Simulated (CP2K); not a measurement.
# Near-edge X-ray absorption of benzaldehyde by TDDFT, part 2 of 2

Aim: the absorption lines of gas-phase benzaldehyde (O K edge), atom by atom, and how they depend on functional, basis and the core-level correction.

CP2K 2026.2; core excitations of benzaldehyde by linear-response TDDFT with core-valence separation.

So far. Step 4 (GW2X correction, O K edge): Against PBEh(45%) in aug-cc-pVDZ, the leading line moves by +4.68 eV, to 530.79 eV. Step 5 (Another functional, O K edge): Against PBEh(45%) in aug-cc-pVDZ, the leading line moves by -7.76 eV, to 518.35 eV; the strength of O1's goes from 0.0423 to 0.0334. The next line of O1 over the strength cut lies 3.85 eV higher, against 5.71.

**6. GW2X on another functional, O K edge**

Level of this step: core excitations by linear-response TDDFT with core-valence separation, all-electron GAPW, PBE0, GW2X correction of the core level (CP2K).

Changed: functional from PBEh(45%) to PBE0 and GW2X switched on. The orbitals of the earlier run with this functional and basis are copied in, so most of the SCF is skipped.

Contents of run.inp:

```
&GLOBAL
  PROJECT mol
  RUN_TYPE ENERGY
  PRINT_LEVEL LOW
  PREFERRED_DIAG_LIBRARY SCALAPACK
&END GLOBAL
&FORCE_EVAL
  &DFT
    BASIS_SET_FILE_NAME EMSL_BASIS_SETS
    POTENTIAL_FILE_NAME POTENTIAL
    AUTO_BASIS RI_XAS MEDIUM
    CHARGE 0
    &MGRID
      CUTOFF 300
      REL_CUTOFF 50
      NGRIDS 5
    &END MGRID
    &QS
      METHOD GAPW
    &END QS
    &POISSON
      PERIODIC NONE
      PSOLVER WAVELET
    &END POISSON
    &SCF
      SCF_GUESS RESTART
      EPS_SCF 1.0E-07
      MAX_SCF 60
    &END SCF
    &XC
      &XC_FUNCTIONAL
        &HYB_GGA_XC_PBEH
        &END HYB_GGA_XC_PBEH
      &END XC_FUNCTIONAL
      &HF
        FRACTION 0.25
        &MEMORY
          MAX_MEMORY 6000
        &END MEMORY
      &END HF
    &END XC
    &XAS_TDP
      &DONOR_STATES
        DEFINE_EXCITED BY_INDEX
        ATOM_LIST 1
        STATE_TYPES 1s
        N_SEARCH 8
        LOCALIZE
      &END DONOR_STATES
      TAMM_DANCOFF T
      N_EXCITED 30
      GRID O 150 200
      &KERNEL
        RI_REGION 3
        &XC_FUNCTIONAL
          &HYB_GGA_XC_PBEH
          &END HYB_GGA_XC_PBEH
        &END XC_FUNCTIONAL
        &EXACT_EXCHANGE
          FRACTION 0.25
        &END EXACT_EXCHANGE
      &END KERNEL
      &GW2X
      &END GW2X
    &END XAS_TDP
    &LOCALIZE
    &END LOCALIZE
  &END DFT
  &SUBSYS
    &CELL
      ABC 14 14 14
      PERIODIC NONE
    &END CELL
    &TOPOLOGY
      &CENTER_COORDINATES
      &END CENTER_COORDINATES
    &END TOPOLOGY
    &COORD
      O     2.874005   -1.455282   -0.131033
      C     2.312614   -0.371203   -0.254564
      C     0.858758   -0.145451   -0.093613
      C     0.334853    1.147680   -0.252291
      C    -1.034973    1.372187   -0.101035
      C    -1.884339    0.304727    0.208487
      C    -1.365931   -0.988880    0.366024
      C    -0.000673   -1.214020    0.215740
      H     2.901109    0.546341   -0.507232
      H     1.006247    1.974121   -0.493758
      H    -1.442974    2.375427   -0.222868
      H    -2.954102    0.478691    0.326812
      H    -2.033924   -1.815790    0.606366
      H     0.429329   -2.208547    0.332965
    &END COORD
    &KIND O
      BASIS_SET aug-cc-pVDZ
      POTENTIAL ALL
    &END KIND
    &KIND C
      BASIS_SET aug-cc-pVDZ
      POTENTIAL ALL
    &END KIND
    &KIND H
      BASIS_SET aug-cc-pVDZ
      POTENTIAL ALL
    &END KIND
  &END SUBSYS
&END FORCE_EVAL
```

Run with:

```sh
$ OMP_NUM_THREADS=4 cp2k.psmp -i run.inp -o run.out
```

Numbers of over 12 decimals in the logs are rounded to 6 here.

Output:

```text
 [... SCF ...]
 Total energy:                                              -345.211789
 [...]
  # Start of calculations for donor state of type 1s for atom   1 of kind O
    The following localized MO(s) have been associated with the donor state(s)
    based on the overlap with the components of a minimal STO basis:
                                             Spin   MO index     overlap(sum)
                                                1          1          0.99496
[...]
4                        0.000343
      Final GW2X shift for this donor MO (eV):  14.423154
    Calculations done:
    First singlet XAS excitation energy (eV):                532.776956
    Ionization potentials for XPS (GW2X):                    537.601430
  !===========================================================================!
  !     End of TDDFPT driven X-rays absorption spectroscopy calculations      !
  !===========================================================================!
 ENERGY| Total FORCE_EVAL ( QS ) energy [hartree]           -343.436266
```

Run time: 21 s. Hardware: 4 threads of Arm Neoverse V2, shared host; peak memory 3.3 GiB; 65 s of CPU time.

The closing ENERGY line (-343.436 Ha) differs from the SCF total energy (-345.212 Ha); it is printed after the GW2X step and isn't used here.

Against PBEh(45%) in aug-cc-pVDZ, the leading line moves by +6.67 eV, to 532.78 eV. The next line of O1 over the strength cut lies 3.85 eV higher, against 5.71.

| atom | GW2X shift (eV) | core ionisation energy (eV) | leading line (eV) | term value (eV) |
| --- | --- | --- | --- | --- |
| O1 | 14.42 | 537.60 | 532.78 | 4.82 |

**7. Another basis, O K edge**

Changed: basis from aug-cc-pVDZ to 6-31G*.

Contents of run.inp:

```
&GLOBAL
  PROJECT mol
  RUN_TYPE ENERGY
  PRINT_LEVEL LOW
  PREFERRED_DIAG_LIBRARY SCALAPACK
&END GLOBAL
&FORCE_EVAL
  &DFT
    BASIS_SET_FILE_NAME EMSL_BASIS_SETS
    POTENTIAL_FILE_NAME POTENTIAL
    AUTO_BASIS RI_XAS MEDIUM
    CHARGE 0
    &MGRID
      CUTOFF 300
      REL_CUTOFF 50
      NGRIDS 5
    &END MGRID
    &QS
      METHOD GAPW
    &END QS
    &POISSON
      PERIODIC NONE
      PSOLVER WAVELET
    &END POISSON
    &SCF
      SCF_GUESS ATOMIC
      EPS_SCF 1.0E-07
      MAX_SCF 60
    &END SCF
    &XC
      &XC_FUNCTIONAL
        &HYB_GGA_XC_PBEH
          _BETA 0.45
        &END HYB_GGA_XC_PBEH
      &END XC_FUNCTIONAL
      &HF
        FRACTION 0.45
        &MEMORY
          MAX_MEMORY 6000
        &END MEMORY
      &END HF
    &END XC
    &XAS_TDP
      &DONOR_STATES
        DEFINE_EXCITED BY_INDEX
        ATOM_LIST 1
        STATE_TYPES 1s
        N_SEARCH 8
        LOCALIZE
      &END DONOR_STATES
      TAMM_DANCOFF T
      N_EXCITED 30
      GRID O 150 200
      &KERNEL
        RI_REGION 3
        &XC_FUNCTIONAL
          &HYB_GGA_XC_PBEH
            _BETA 0.45
          &END HYB_GGA_XC_PBEH
        &END XC_FUNCTIONAL
        &EXACT_EXCHANGE
          FRACTION 0.45
        &END EXACT_EXCHANGE
      &END KERNEL
    &END XAS_TDP
    &LOCALIZE
    &END LOCALIZE
  &END DFT
  &SUBSYS
    &CELL
      ABC 14 14 14
      PERIODIC NONE
    &END CELL
    &TOPOLOGY
      &CENTER_COORDINATES
      &END CENTER_COORDINATES
    &END TOPOLOGY
    &COORD
      O     2.874005   -1.455282   -0.131033
      C     2.312614   -0.371203   -0.254564
      C     0.858758   -0.145451   -0.093613
      C     0.334853    1.147680   -0.252291
      C    -1.034973    1.372187   -0.101035
      C    -1.884339    0.304727    0.208487
      C    -1.365931   -0.988880    0.366024
      C    -0.000673   -1.214020    0.215740
      H     2.901109    0.546341   -0.507232
      H     1.006247    1.974121   -0.493758
      H    -1.442974    2.375427   -0.222868
      H    -2.954102    0.478691    0.326812
      H    -2.033924   -1.815790    0.606366
      H     0.429329   -2.208547    0.332965
    &END COORD
    &KIND O
      BASIS_SET 6-31G*
      POTENTIAL ALL
    &END KIND
    &KIND C
      BASIS_SET 6-31G*
      POTENTIAL ALL
    &END KIND
    &KIND H
      BASIS_SET 6-31G*
      POTENTIAL ALL
    &END KIND
  &END SUBSYS
&END FORCE_EVAL
```

Output:

```text
 [... SCF ...]
 Total energy:                                              -345.187932
 [...]
  # Start of calculations for donor state of type 1s for atom   1 of kind O
    The following localized MO(s) have been associated with the donor state(s)
    based on the overlap with the components of a minimal STO basis:
                                             Spin   MO index     overlap(sum)
                                                1          1          0.99832
    The next best overlap for spin 1 is 0.00000 for MO with index    1
    Mulliken population analysis retricted to the associated MO(s) yields:
                                                  Spin  MO index     charge
                                                     1         1      0.999
    Calculations done:
    First singlet XAS excitation energy (eV):                526.113615
  !===========================================================================!
  !     End of TDDFPT driven X-rays absorption spectroscopy calculations      !
  !===========================================================================!
 ENERGY| Total FORCE_EVAL ( QS ) energy [hartree]           -345.187932
```

Wall time 33 s (4 threads); peak memory 1.8 GiB.

Against PBEh(45%) in aug-cc-pVDZ, the leading lines stay where they were. The next line of O1 over the strength cut lies 6.06 eV higher, against 5.71.

| atom | energy (eV) | states | strength, one atom |
| --- | --- | --- | --- |
| O1 (bonded to C) | 526.11 | 1 | 0.0423 |
|  | 532.17 | 1 | 0.0028 |
|  | 534.19 | 1 | 0.0064 |
|  | 534.62 | 1 | 0.0043 |

**8. A changed run, O K edge**

In this try the input is made faulty on purpose, to show what that does.

Contents of run.inp:

```
&GLOBAL
  PROJECT mol
  RUN_TYPE ENERGY
  PRINT_LEVEL LOW
  PREFERRED_DIAG_LIBRARY SCALAPACK
&END GLOBAL
&FORCE_EVAL
  &DFT
    BASIS_SET_FILE_NAME EMSL_BASIS_SETS
    POTENTIAL_FILE_NAME POTENTIAL
    AUTO_BASIS RI_XAS MEDIUM
    CHARGE 0
    &MGRID
      CUTOFF 300
      REL_CUTOFF 50
      NGRIDS 5
    &END MGRID
    &QS
      METHOD GAPW
    &END QS
    &POISSON
      PERIODIC NONE
      PSOLVER WAVELET
    &END POISSON
    &SCF
      SCF_GUESS RESTART
      EPS_SCF 1.0E-07
      MAX_SCF 60
    &END SCF
    &XC
      &XC_FUNCTIONAL
        &HYB_GGA_XC_PBEH
          _BETA 0.45
        &END HYB_GGA_XC_PBEH
      &END XC_FUNCTIONAL
      &HF
        FRACTION 0.45
        &MEMORY
          MAX_MEMORY 6000
        &END MEMORY
      &END HF
    &END XC
    &XAS_TDP
      &DONOR_STATES
        DEFINE_EXCITED BY_INDEX
        ATOM_LIST 1
        STATE_TYPES 1s
        N_SEARCH 8
        LOCALIZE
      &END DONOR_STATES
      TAMM_DANCOFF T
      N_EXCITED 2
      GRID O 150 200
      &KERNEL
        RI_REGION 3
        &XC_FUNCTIONAL
          &HYB_GGA_XC_PBEH
            _BETA 0.45
          &END HYB_GGA_XC_PBEH
        &END XC_FUNCTIONAL
        &EXACT_EXCHANGE
          FRACTION 0.45
        &END EXACT_EXCHANGE
      &END KERNEL
    &END XAS_TDP
    &LOCALIZE
    &END LOCALIZE
  &END DFT
  &SUBSYS
    &CELL
      ABC 14 14 14
      PERIODIC NONE
    &END CELL
    &TOPOLOGY
      &CENTER_COORDINATES
      &END CENTER_COORDINATES
    &END TOPOLOGY
    &COORD
      O     2.874005   -1.455282   -0.131033
      C     2.312614   -0.371203   -0.254564
      C     0.858758   -0.145451   -0.093613
      C     0.334853    1.147680   -0.252291
      C    -1.034973    1.372187   -0.101035
      C    -1.884339    0.304727    0.208487
      C    -1.365931   -0.988880    0.366024
      C    -0.000673   -1.214020    0.215740
      H     2.901109    0.546341   -0.507232
      H     1.006247    1.974121   -0.493758
      H    -1.442974    2.375427   -0.222868
      H    -2.954102    0.478691    0.326812
      H    -2.033924   -1.815790    0.606366
      H     0.429329   -2.208547    0.332965
    &END COORD
    &KIND O
      BASIS_SET aug-cc-pVDZ
      POTENTIAL ALL
    &END KIND
    &KIND C
      BASIS_SET aug-cc-pVDZ
      POTENTIAL ALL
    &END KIND
    &KIND H
      BASIS_SET aug-cc-pVDZ
      POTENTIAL ALL
    &END KIND
  &END SUBSYS
&END FORCE_EVAL
```

Output:

```text
 [... SCF ...]
 Total energy:                                              -345.236218
 [...]
  # Start of calculations for donor state of type 1s for atom   1 of kind O
    The following localized MO(s) have been associated with the donor state(s)
    based on the overlap with the components of a minimal STO basis:
                                             Spin   MO index     overlap(sum)
                                                1          1          0.99575
    The next best overlap for spin 1 is 0.00000 for MO with index    1
    Mulliken population analysis retricted to the associated MO(s) yields:
                                                  Spin  MO index     charge
                                                     1         1      0.996
    Calculations done:
    First singlet XAS excitation energy (eV):                526.110206
  !===========================================================================!
  !     End of TDDFPT driven X-rays absorption spectroscopy calculations      !
  !===========================================================================!
 ENERGY| Total FORCE_EVAL ( QS ) energy [hartree]           -345.236218
```

The job ended after 19 s (4 threads; peak memory 3.2 GiB).

The input has a fault: far too few excited states. Against PBEh(45%) in aug-cc-pVDZ, the leading lines stay where they were.

| atom | energy (eV) | states | strength, one atom |
| --- | --- | --- | --- |
| O1 (bonded to C) | 526.11 | 1 | 0.0423 |

**9. The O K edge level by level**

| level | exact exchange (%) | O1 (eV) |
| --- | --- | --- |
| PBE0 | 25 | 518.35 |
| PBEh(45%) | 45 | 526.11 |
| PBE0 + GW2X | 25 | 532.78 |
| PBEh(45%) + GW2X | 45 | 530.79 |

Leading lines.

**10. Outcome**

```yaml
o_1s_ionisation_energy_pbeh_45_gw2x: O1 537.74 eV
o_k_edge_leading_lines_pbeh_45_gw2x: O1 530.79 eV
```

With GW2X the ionisation energy of O1 follows the functional less (537.60 and 537.74 eV) than the term value does (4.82 and 6.95 eV). At the O K edge the leading line of O1 moves from 518.4 eV (PBE0) to 526.1 eV (PBEh(45%)); with GW2X it lies at 532.8 eV (PBE0) and 530.8 eV (PBEh(45%)). Lines are vertical, at one geometry, with no vibrational structure. GW2X ionisation energies and lines can be off by 1 to 2 eV either way, and a good line position may hide errors that cancel. These values hold no scalar relativity, about 0.4 eV for O 1s. Rydberg lines, and the discretised continuum above threshold, depend on the basis and the box.

[Banner, clock and machine lines of the logs are left out without a mark of their own.]

[Logs are printed without paths, hosts, clocks, repeated set-up lines and the standing remarks that a program may print on its own settings, such as how far it seeks lower states.]

[Hosts, paths, dates, database ids (printed as entryN), source tags and the programs' standing remarks are cut or masked in the printed files.]
